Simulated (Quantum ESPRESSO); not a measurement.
# Energy and gap at +3 % biaxial strain: alpha-Ga2Se3 ferroelectric layer, 1 layer

**Set-up.** Quantum ESPRESSO 7.5 driven by ASE, PBE, GBRV ultrasoft, ESM (bc1); atomic heights clamped; cell area 12.765 Å² at zero strain.

```
strain (%)  energy (meV a cell)  gap on the mesh (eV)
        −3               112.34                 1.048
      −1.5                27.62                 0.986
         0                 0.00                 0.928
      +1.5                22.30                 0.874
```

To predict: What are energy and gap at +3 %, and how stiff is the sheet?

**Fit.** About zero, E'' = (27.62 + 22.30 − 2 × 0.00)/1.5² = 22.19 meV per %² and E' = (22.30 − 27.62)/3 = −1.77 meV per %. With E = A K ε², where K = (C11 + C22)/2 + C12 (C11 + C12 for a hexagonal sheet), K = 22.19 × 10/(2 × 12.765) × 16.02 = 139 N/m. The parabola gives E(+3 %) = 0.00 + 3 × (−1.77) + 4.5 × 22.19 = 94.5 meV. Continuing the last slope, the gap is 2 × 0.874 − 0.928 = 0.820 eV.

What the calculation gave: E = 88.2 meV and the gap 0.826 eV. The parabola misses by +6.3 meV, too high, since bonds soften under tension. The gap's line misses by −0.006 eV.

**Limits.** Clamped heights stiffen sheets with several planes. Semilocal gap, no spin-orbit coupling.

The run (Quantum ESPRESSO, whole script of 5 runs, PBE, Ga2Se3, k-mesh 12×12×1, cutoff 40 Ry) took 5.8 min on 4 MPI ranks of Arm Neoverse V2, shared host.

[Logs are printed without paths, hosts, clocks, repeated set-up lines and the standing remarks that a program may print on its own settings, such as how far it seeks lower states.]
